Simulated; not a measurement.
# In2Te2 monolayer in a perpendicular field

Wanted: the out-of-plane response of the In2Te2 monolayer. A positive field points along +c.

Main program and level: unnamed code; plane-wave DFT, PBE-D3(BJ), built-in PAW.

## (1) The structure

The cell holds 4 atoms: 2 Te and 2 In. Cell: a = 4.415 Å, b = 4.415 Å, c = 41.599 Å, α = 90.0°, β = 90.0°, γ = 120.0°. Vacuum lies along c.

## (2) Relaxation

The starting cell is a guess, so the in-plane lattice and the atoms are relaxed first, with the slab cut off from its images along the normal.

File input.yaml:

```yaml
crystal:
  lattice:
    - [4.4148, 0.0, 0.0]
    - [-2.2074, 3.8233289526, 0.0]
    - [0.0, 0.0, 41.5993335024]
  atoms:
    - { symbol: Te, position: [0.3333333333, 0.6666666667, 0.4363050672] }
    - { symbol: In, position: [0.0, 0.0, 0.4658648377] }
    - { symbol: In, position: [0.0, 0.0, 0.5341351623] }
    - { symbol: Te, position: [0.3333333333, 0.6666666667, 0.5636949328] }
  periodic: [true, true, false]
kpoints:
  mp_grid: { grid: [12, 12, 1] }
hamiltonian:
  xc: pbe
  dispersion: d3bj
scf:
  occupations: { method: fermi_dirac, width: 0.05 }
  convergence: { dr2_threshold: 1.0e-09 }
relax:
  f_tol: 0.004
  max_steps: 90
  cell: {}
output:
  write_potential: true
  write_density: true
  volumetric_format: npy
```

The run is started by

```
> dft run input.yaml --threads 2 --pin off --max-ram 3072MiB --backend cpu --events-out ev --progress --plain --runs-dir out
```

Numbers of over 12 decimals in the logs are rounded to 6 here.

Log:

```text
Warning: relax.cell: scf.convergence.dr2_threshold = 1e-9 eV is looser than the 1.7088933818e-10 eV advised for a relaxation that steers and ends on the stress (1e-10 eV for each atom of the cell: 4, times the square of relax.cell.stress_2d_tol = 0.05 N/m over 15.3 Å (the atoms' height at the walk's start and 5 Å past either face), 3.268e-2 GPa, over a crystal's default 0.05). What an SCF threshold leaves in a stress goes as its square root, and in the free energy as the threshold itself, and one threshold admits the most on a small cell: [figures from the program's tests cut] Set scf.convergence.dr2_threshold to 1.7088933818e-10 eV or tighter. [rest of the remark cut]
Engine: dft, aarch64-unknown-linux-gnu
Pseudopotentials: kind: paw
Pseudopotential: Te, paw, valence charge 16, recommended cutoff 420 eV (normal), Te.paw
Pseudopotential: In, paw, valence charge 13, recommended cutoff 420 eV (normal), In.paw
Functional definition: PBE
  parameter kappa = 0.804
  parameter beta = 0.066725
  exchange = pbe_x(kappa = kappa, mu = beta*pi^2/3)
  correlation = pbe_c(beta = beta)
Crystal: 4 atoms, lattice volume = 702.165 Å³
Basis set: ecut = 420 eV, 13837 PW (Γ), exchange–correlation on 60×60×576 points (8 copies of the dense FFT grid, shifted against one another)
Bands: 35, of which v1, the nominal top of the filled ones, is band 29 counted from 1 (28 counted from 0)
Symmetry: 12 space group operations
Space group: P-6m2 (ITA 187), of the structure as read, at distance tolerance 8.9e-5 Å
k-points: 19 of 144 (time reversal used)
Non-local potential: Te, projectors of the file, l = 0: 2, l = 1: 2, l = 2: 2, l = 3: 2
Non-local potential: In, projectors of the file, l = 0: 2, l = 1: 2, l = 2: 2, l = 3: 2
PAW form: soft (Blöchl's): semilocal exchange-correlation on the pseudo side does not see the compensation charge
PAW one-centre angular grid: Te, 590 points (default); XC on 64 Gauss nodes
PAW one-centre angular grid: In, 590 points (default); XC on 64 Gauss nodes
Initial density: superposition of atomic densities (neutral atoms: chi_scale 0, normalization atom), corrected by the library's trained network
Initial wavefunctions: pseudopotential atomic-orbital guess
Functional: x = pbe(κ = 0.804, μ = 0.219515), c = pbe(β = 0.066725)
SCF iter   1: F=—  HF=-25157.807766 eV  |F-HF|=—  |Δ(HF+E_count)|=         —  Δρ=9.54e-4  dr2=9.93e-3  ethr=1.77e-3  ⟨swp⟩=13.2  Hψ=4199  notcnv=0
preconditioner: auto → Resta (q_TF=auto, 1.800 Å⁻¹)  ε∞=1.4  [insulator: Δε(μ)=0.876 eV  Ē_g=13.185 eV  σ=0.050 eV  W_gap=1.00  n_scr=76 (ndim 8)  ℏωp=8.6 eV  f_vac=0.773  D(μ)=0.00/eV (n_scr^D=0)  ε∞_Penn≈1.4  vacuum switching on, ρ_ref=1.3e-2 e/Å³]
SCF iter   2: F=—  HF=-25157.806450 eV  |F-HF|=—  |Δ(HF+E_count)|=   1.32e-3  Δρ=3.94e-4  dr2=1.87e-3  ethr=1.71e-5  ⟨swp⟩=4.0  Hψ=1951  notcnv=0  defer=15
SCF iter   3: F=—  HF=-25157.807159 eV  |F-HF|=—  |Δ(HF+E_count)|=   7.10e-4  Δρ=1.87e-4  dr2=9.49e-4  ethr=3.23e-6  ⟨swp⟩=2.7  Hψ=1075  notcnv=0  defer=15
SCF iter   4: F=—  HF=-25157.807285 eV  |F-HF|=—  |Δ(HF+E_count)|=   1.26e-4  Δρ=7.01e-5  dr2=1.10e-4  ethr=1.64e-6  ⟨swp⟩=3.7  Hψ=1314  notcnv=0  defer=15
SCF iter   5: F=—  HF=-25157.807303 eV  |F-HF|=—  |Δ(HF+E_count)|=   1.77e-5  Δρ=2.70e-5  dr2=6.10e-6  ethr=1.90e-7  ⟨swp⟩=2.9  Hψ=1157  notcnv=0  defer=15
SCF iter   6: F=—  HF=-25157.807326 eV  |F-HF|=—  |Δ(HF+E_count)|=   2.26e-5  Δρ=7.19e-6  dr2=3.88e-7  ethr=1.05e-8  ⟨swp⟩=2.5  Hψ=1263  notcnv=0  defer=15
SCF iter   7: F=—  HF=-25157.807444 eV  |F-HF|=—  |Δ(HF+E_count)|=   1.18e-4  Δρ=1.67e-6  dr2=3.14e-8  ethr=6.69e-10  ⟨swp⟩=3.8  Hψ=1585  notcnv=0  defer=15
SCF iter   8: F=-25157.807444 eV  HF=-25157.807444 eV  |F-HF|=2.88e-9  |Δ(HF+E_count)|=   2.93e-8  Δρ=3.03e-7  dr2=6.85e-10  ethr=1.72e-12  ⟨swp⟩=10.5  Hψ=5768  notcnv=0
SCF 1 converged in 8 iterations: F = -25157.807444 eV  dr2 = 6.85e-10
  greatest PAW one-centre occupation: 0.998 electrons in one spin orbital (limit 2), on the Te atom at site 0 (counted from 0), in its partial waves of l = 2
relax step   1: F+E_penalty+E_count = -25157.80744424 eV  Δ(F+E_penalty+E_count) = +0.000e0 eV  max|allowed force component| = 7.631e-1 eV/Å  Δτ_max = 0.0000 Å  P = +0.374 N/m  Ω = 702.165 Å³  fix = [c, alpha, beta]  reactions: c +0.000 N/m  (8 SCF iters, accepted)
Crystal: 4 atoms, lattice volume = 690.110 Å³
Basis set: ecut = 420 eV, 13609 PW (Γ), exchange–correlation on 60×60×576 points (8 copies of the dense FFT grid, shifted against one another)
Initial density: handed on by an earlier stage of this run
Initial wavefunctions: those handed on with the density
iter 1 solved again at ethr=1.82e-4 eV; its pass at ethr=3.10e-3 eV (dr2=1.06e-1 eV) is discarded
SCF iter   1: F=—  HF=-25157.822146 eV  |F-HF|=—  |Δ(HF+E_count)|=         —  Δρ=2.96e-3  dr2=1.07e-1  ethr=1.82e-4  ⟨swp⟩=2.3  Hψ=4832  notcnv=0
preconditioner: auto → Resta (q_TF=auto, 1.806 Å⁻¹)  ε∞=1.5  [insulator: Δε(μ)=1.603 eV  Ē_g=12.940 eV  σ=0.050 eV  W_gap=1.00  n_scr=76 (ndim 8)  ℏωp=8.7 eV  f_vac=0.764  D(μ)=0.00/eV (n_scr^D=0)  ε∞_Penn≈1.5  vacuum switching on, ρ_ref=1.2e-2 e/Å³]
SCF iter   2: F=—  HF=-25157.803963 eV  |F-HF|=—  |Δ(HF+E_count)|=   1.82e-2  Δρ=1.67e-3  dr2=5.67e-2  ethr=1.82e-4  ⟨swp⟩=4.0  Hψ=1262  notcnv=0
SCF iter   3: F=—  HF=-25157.797071 eV  |F-HF|=—  |Δ(HF+E_count)|=   6.89e-3  Δρ=9.62e-4  dr2=1.82e-2  ethr=9.78e-5  ⟨swp⟩=4.7  Hψ=1516  notcnv=0  defer=11
SCF iter   4: F=—  HF=-25157.794758 eV  |F-HF|=—  |Δ(HF+E_count)|=   2.31e-3  Δρ=4.57e-4  dr2=3.33e-3  ethr=3.13e-5  ⟨swp⟩=1.7  Hψ=797  notcnv=0  defer=12
SCF iter   5: F=—  HF=-25157.794398 eV  |F-HF|=—  |Δ(HF+E_count)|=   3.60e-4  Δρ=1.07e-4  dr2=9.03e-5  ethr=5.74e-6  ⟨swp⟩=2.3  Hψ=909  notcnv=0  defer=12
SCF iter   6: F=—  HF=-25157.794428 eV  |F-HF|=—  |Δ(HF+E_count)|=   3.06e-5  Δρ=2.45e-5  dr2=5.55e-6  ethr=1.56e-7  ⟨swp⟩=3.2  Hψ=1347  notcnv=0  defer=12
SCF iter   7: F=—  HF=-25157.794548 eV  |F-HF|=—  |Δ(HF+E_count)|=   1.20e-4  Δρ=7.45e-6  dr2=4.27e-7  ethr=9.57e-9  ⟨swp⟩=2.9  Hψ=1167  notcnv=0  defer=11
SCF iter   8: F=—  HF=-25157.794548 eV  |F-HF|=—  |Δ(HF+E_count)|=   1.09e-7  Δρ=1.75e-6  dr2=3.13e-8  ethr=7.35e-10  ⟨swp⟩=3.1  Hψ=1329  notcnv=0  defer=11
SCF iter   9: F=—  HF=-25157.794548 eV  |F-HF|=—  |Δ(HF+E_count)|=   3.53e-9  Δρ=7.10e-7  dr2=8.98e-9  ethr=5.40e-11  ⟨swp⟩=3.1  Hψ=1351  notcnv=0  defer=11
SCF iter  10: F=-25157.794548 eV  HF=-25157.794548 eV  |F-HF|=3.35e-10  |Δ(HF+E_count)|=   1.01e-9  Δρ=2.09e-7  dr2=4.17e-10  ethr=1.72e-12  ⟨swp⟩=9.2  Hψ=5032  notcnv=0
SCF 2 converged in 10 iterations: F = -25157.794548 eV  dr2 = 4.17e-10
[...]
SCF iter   5: F=—  HF=-25157.894770 eV  |F-HF|=—  |Δ(HF+E_count)|=   1.13e-4  Δρ=5.11e-5  dr2=1.57e-5  ethr=1.42e-6  ⟨swp⟩=2.5  Hψ=1074  notcnv=0
SCF iter   6: F=—  HF=-25157.894752 eV  |F-HF|=—  |Δ(HF+E_count)|=   1.75e-5  Δρ=1.24e-5  dr2=7.84e-7  ethr=2.70e-8  ⟨swp⟩=3.2  Hψ=1442  notcnv=0
SCF iter   7: F=—  HF=-25157.894870 eV  |F-HF|=—  |Δ(HF+E_count)|=   1.18e-4  Δρ=7.33e-6  dr2=3.02e-7  ethr=1.35e-9  ⟨swp⟩=2.7  Hψ=1291  notcnv=0
SCF iter   8: F=—  HF=-25157.894870 eV  |F-HF|=—  |Δ(HF+E_count)|=   1.23e-7  Δρ=1.13e-6  dr2=5.59e-9  ethr=5.20e-10  ⟨swp⟩=2.5  Hψ=1232  notcnv=0
SCF iter   9: F=—  HF=-25157.894870 eV  |F-HF|=—  |Δ(HF+E_count)|=   1.38e-9  Δρ=4.79e-7  dr2=1.30e-9  ethr=1.72e-12  ⟨swp⟩=12.4  Hψ=5090  notcnv=0
SCF iter  10: F=-25157.894870 eV  HF=-25157.894870 eV  |F-HF|=1.53e-10  |Δ(HF+E_count)|=  3.57e-10  Δρ=9.57e-8  dr2=5.01e-11  ethr=1.72e-12  ⟨swp⟩=9.0  Hψ=3919  notcnv=0
SCF 3 converged in 10 iterations: F = -25157.894870 eV  dr2 = 5.01e-11
  greatest PAW one-centre occupation: 0.998 electrons in one spin orbital (limit 2), on the Te atom at site 3 (counted from 0), in its partial waves of l = 2
relax step   3: F+E_penalty+E_count = -25157.89486998 eV  Δ(F+E_penalty+E_count) = -8.743e-2 eV  max|allowed force component| = 7.965e-2 eV/Å  Δτ_max = 0.0968 Å  P = -0.723 N/m  Ω = 693.703 Å³  energy of the carried Pulay correction = +3.302e-4 eV  fix = [c, alpha, beta]  reactions: c -0.000 N/m  (10 SCF iters, accepted)
[...]
relax step   4: F+E_penalty+E_count = -25157.90914933 eV  Δ(F+E_penalty+E_count) = -1.428e-2 eV  max|allowed force component| = 5.667e-2 eV/Å  Δτ_max = 0.0478 Å  P = -0.562 N/m  Ω = 680.748 Å³  energy of the carried Pulay correction = +8.489e-4 eV  fix = [c, alpha, beta]  reactions: c -0.000 N/m  (9 SCF iters, accepted)
[...]
relax step   5: F+E_penalty+E_count = -25157.91332560 eV  Δ(F+E_penalty+E_count) = -4.176e-3 eV  max|allowed force component| = 3.699e-2 eV/Å  Δτ_max = 0.0102 Å  P = -0.164 N/m  Ω = 671.838 Å³  energy of the carried Pulay correction = +1.215e-3 eV  fix = [c, alpha, beta]  reactions: c -0.000 N/m  (8 SCF iters, accepted)
[...]
relax step   6: F+E_penalty+E_count = -25157.91375649 eV  Δ(F+E_penalty+E_count) = -4.309e-4 eV  max|allowed force component| = 5.846e-4 eV/Å  Δτ_max = 0.0043 Å  P = -0.010 N/m  Ω = 670.171 Å³  energy of the carried Pulay correction = +1.285e-3 eV  fix = [c, alpha, beta]  reactions: c -0.000 N/m  (6 SCF iters, accepted)
Initial wavefunctions: pseudopotential atomic-orbital guess (no wavefunctions were taken with the density)
iter 1 solved again at ethr=7.00e-7 eV; its pass at ethr=3.10e-3 eV (dr2=4.06e-4 eV) is discarded
SCF iter   1: F=—  HF=-25157.912582 eV  |F-HF|=—  |Δ(HF+E_count)|=         —  Δρ=3.00e-5  dr2=1.04e-6  ethr=7.00e-7  ⟨swp⟩=6.0  Hψ=6950  notcnv=0
preconditioner: auto → Resta (q_TF=auto, 1.815 Å⁻¹)  ε∞=1.5  [insulator: Δε(μ)=1.620 eV  Ē_g=13.129 eV  σ=0.050 eV  W_gap=1.00  n_scr=78 (ndim 8)  ℏωp=8.8 eV  f_vac=0.767  D(μ)=0.00/eV (n_scr^D=0)  ε∞_Penn≈1.5  vacuum switching on, ρ_ref=1.3e-2 e/Å³]
SCF iter   2: F=—  HF=-25157.912518 eV  |F-HF|=—  |Δ(HF+E_count)|=   6.37e-5  Δρ=1.38e-5  dr2=2.14e-7  ethr=1.80e-9  ⟨swp⟩=3.9  Hψ=1677  notcnv=0
SCF iter   3: F=—  HF=-25157.912519 eV  |F-HF|=—  |Δ(HF+E_count)|=   3.31e-7  Δρ=2.90e-6  dr2=9.48e-9  ethr=3.69e-10  ⟨swp⟩=3.0  Hψ=1335  notcnv=0
SCF iter   4: F=—  HF=-25157.912519 eV  |F-HF|=—  |Δ(HF+E_count)|=   1.89e-8  Δρ=3.66e-7  dr2=2.21e-9  ethr=1.72e-12  ⟨swp⟩=17.7  Hψ=5790  notcnv=0
SCF iter   5: F=—  HF=-25157.912519 eV  |F-HF|=—  |Δ(HF+E_count)|=  6.18e-11  Δρ=2.19e-7  dr2=1.35e-9  ethr=1.72e-12  ⟨swp⟩=9.6  Hψ=3840  notcnv=0
SCF iter   6: F=-25157.912519 eV  HF=-25157.912519 eV  |F-HF|=2.40e-10  |Δ(HF+E_count)|=  7.64e-11  Δρ=9.27e-8  dr2=1.38e-10  ethr=1.72e-12  ⟨swp⟩=8.4  Hψ=3396  notcnv=0
SCF 7 converged in 6 iterations: F = -25157.912519 eV  dr2 = 1.38e-10
relax step   7: F+E_penalty+E_count = -25157.91251856 eV  Δ(F+E_penalty+E_count) = +1.238e-3 eV  max|allowed force component| = 4.913e-4 eV/Å  Δτ_max = 0.0000 Å  P = -0.013 N/m  Ω = 670.171 Å³  fix = [c, alpha, beta]  reactions: c -0.000 N/m  stress off target by 1.31e-2 N/m on what of the cell is left free  SCF on the basis re-selected at this cell (its energy is not comparable with the rows above)  (6 SCF iters)
basis re-selected at this cell: Δ(F+E_penalty+E_count) = +1.238e-3 eV, ΔP = -0.003 N/m vs the last step (what re-selecting the basis moved, of the pressure what is left beyond the Pulay correction that the steps carried, after the strain that the cell walked since its last selection, with what the two solves' SCF thresholds leave and, on support functions, any second-order correction that the steps lacked; it is no m [...]
WARN: The output density's exchange-correlation potential varies sharply where the density is thin. Do not read a vacuum level from v_tot or v_xc, or from such a field of the output density. On a cell that repeats whose density bears no net charge and no dipole along the vacuum's axis use v_es (v_loc + v_h of the components); under efield.dipole_correction with no amplitude use v_es + v_field, which holds any externa [...]
SCF converged after 6 iterations
Free energy (F): -25157.912519 eV
Harris-Foulkes:  -25157.912519 eV  (|F-HF|=2.40e-10)
Internal energy: -25157.912519 eV  (E = F + TS)
E sigma→0 (E₀):  -25157.912519 eV
Entropy (-TS):   -0.000000 eV (-0.000 meV/atom)
Fermi energy:    -4.602741 eV
--- Per-component energies (eV) ---
  E_band       = -1385.431678
  E_kinetic    = 845.325164
  E_local      = -151379.744314  (includes V_loc(G=0)·N_el)
  E_nonlocal   = 113.619759
  E_hartree    = 75403.677709
  E_xc         = -678.226545
  E_vxc        = -405.416539  (∫ρ·V_xc dr)
  E_paw        = -17634.364325  (= ΣΔE_a)
  E_vpaw       = -1366.572888  (= ΣTr[D̂ρ^β])
  E_aug_tail   = -0.000312  (compensation charges beyond the density's cutoff)
  E_ewald      = 68172.759765
  E_disp       = -0.959418  (pairwise vdW)
  E_smearing   = -0.000000  (= −TS)
  E_closure    = -0.000000  (closes the sum)
  Σ components = -25157.912519   (vs F -25157.912519, Δ=0.00e0)
--- Forces (eV/Å), atoms counted from 1 ---
  atom   1  Te     0.00000000     0.00000000     0.00007969
  atom   2  In    -0.00000000    -0.00000000    -0.00049130
  atom   3  In     0.00000000    -0.00000000     0.00049130
  atom   4  Te     0.00000000     0.00000000    -0.00007969
  max |Σ_I F_I| component: 3.79e-17 eV/Å
--- 2D stress c σ (N/m, compression-positive) ---
       -0.013121       0.000000       0.000000
       -0.000000      -0.013121      -0.000000
        0.000000       0.000000       0.000000
  P = ½ c Tr σ = -0.0131 N/m
--- Band table (eV; the first three rows and the last of 19) ---
  k-point 0: bands = [... 25 lower, -5.7202, -5.6091, -5.6091, -5.5102, -3.8417, -2.9755, -1.5230, -1.5230, ... 2 higher]
  k-point 1: bands = [... 25 lower, -6.0500, -5.8189, -5.6951, -5.4626, -3.4692, -2.6107, -1.7664, -1.4229, ... 2 higher]
  k-point 2: bands = [... 25 lower, -6.7150, -6.0620, -5.9103, -5.4810, -3.0554, -2.6388, -1.5201, -1.2129, ... 2 higher]
  k-point 18: bands = [... 25 lower, -8.0128, -7.0584, -6.7578, -6.5522, -3.1474, -3.0371, -1.5481, -0.9944, ... 2 higher]
  the weakly bound empty levels are not read free of the cell's end (no_gap_told)
--- Relaxed structure (6 steps of the walk, 5 accepted, 1 SCFs on fresh bases) ---
  F+E_penalty+E_count = -25157.91251856 eV   max|allowed force component| = 4.913e-4 eV/Å   (the final SCF, on the basis selected at the relaxed cell)
  cell:  # Å, volume = 670.1710 Å³
    - [4.313048, 0.0, 0.0]
    - [-2.156524, 3.735209, 0.0]
    - [0.0, 0.0, 41.5993335024]
  atoms:
    - { symbol: Te, position: [0.333333, 0.666667, 0.432686] }
    - { symbol: In, position: [0, -2.775557561562891e-17, 0.466479] }
    - { symbol: In, position: [0, -2.775557561562891e-17, 0.533521] }
    - { symbol: Te, position: [0.333333, 0.666667, 0.567314] }
```

Wall time 3 min (2 threads of Arm Neoverse V1, shared host); peak memory 0.95 GiB; 6 min of CPU time.

The steps of the relaxation:

```csv
step,energy less that of the first step (eV),largest force component (eV/Å),volume (Å³)
1,0.0000,0.7631,702.16
2,0.0129,1.1835,690.11
3,-0.0874,0.0796,693.70
4,-0.1017,0.0567,680.75
5,-0.1059,0.0370,671.84
6,-0.1063,0.0006,670.17
7*,-0.1051,0.0005,670.17
```

Relaxation steps marked * repeat the geometry before them on a plane-wave basis chosen anew for their cell, so energy and pressure can jump there. Relaxation step 2 was tried and not accepted.

Forces are held to the 12 operations that the run works with; a distortion that breaks them can't arise in this run.

| cell as run | before | after | change |
| --- | --- | --- | --- |
| a (Å) | 4.415 | 4.313 | -2.3 % |
| b (Å) | 4.415 | 4.313 | -2.3 % |

The atoms that moved most (Å, along periodic axes as changes of fractional coordinates times the final cell, across vacuum about the mean position):

```
atom     dx     dy      dz  length
 Te4  0.000  0.000   0.151   0.151
 Te1  0.000  0.000  -0.151   0.151
 In3  0.000  0.000  -0.026   0.026
 In2  0.000  0.000   0.026   0.026
```

The relaxed structure:

```xyz
4
Lattice="4.3130 0.0000 0.0000 -2.1565 3.7352 0.0000 0.0000 0.0000 41.5993" Properties=species:S:1:pos:R:3
Te    0.0000    2.4901   17.9994
In    0.0000    0.0000   19.4052
In    0.0000    0.0000   22.1941
Te    0.0000    2.4901   23.5999
```

The lattice constant a goes from 4.415 to 4.313 Å.

(Continued in part 2 of 2.)

[Logs are printed without paths, hosts, clocks, repeated set-up lines and the standing remarks that a program may print on its own settings, such as how far it seeks lower states.]

[Hosts, paths, dates, database ids (printed as entryN), source tags and the programs' standing remarks are cut or masked in the printed files.]

[Maps of the electrostatic potential energy from the program leave out the sawtooth potential of an applied field or a dipole correction, so their vacuum need not be flat; planar profiles and work functions include it.]
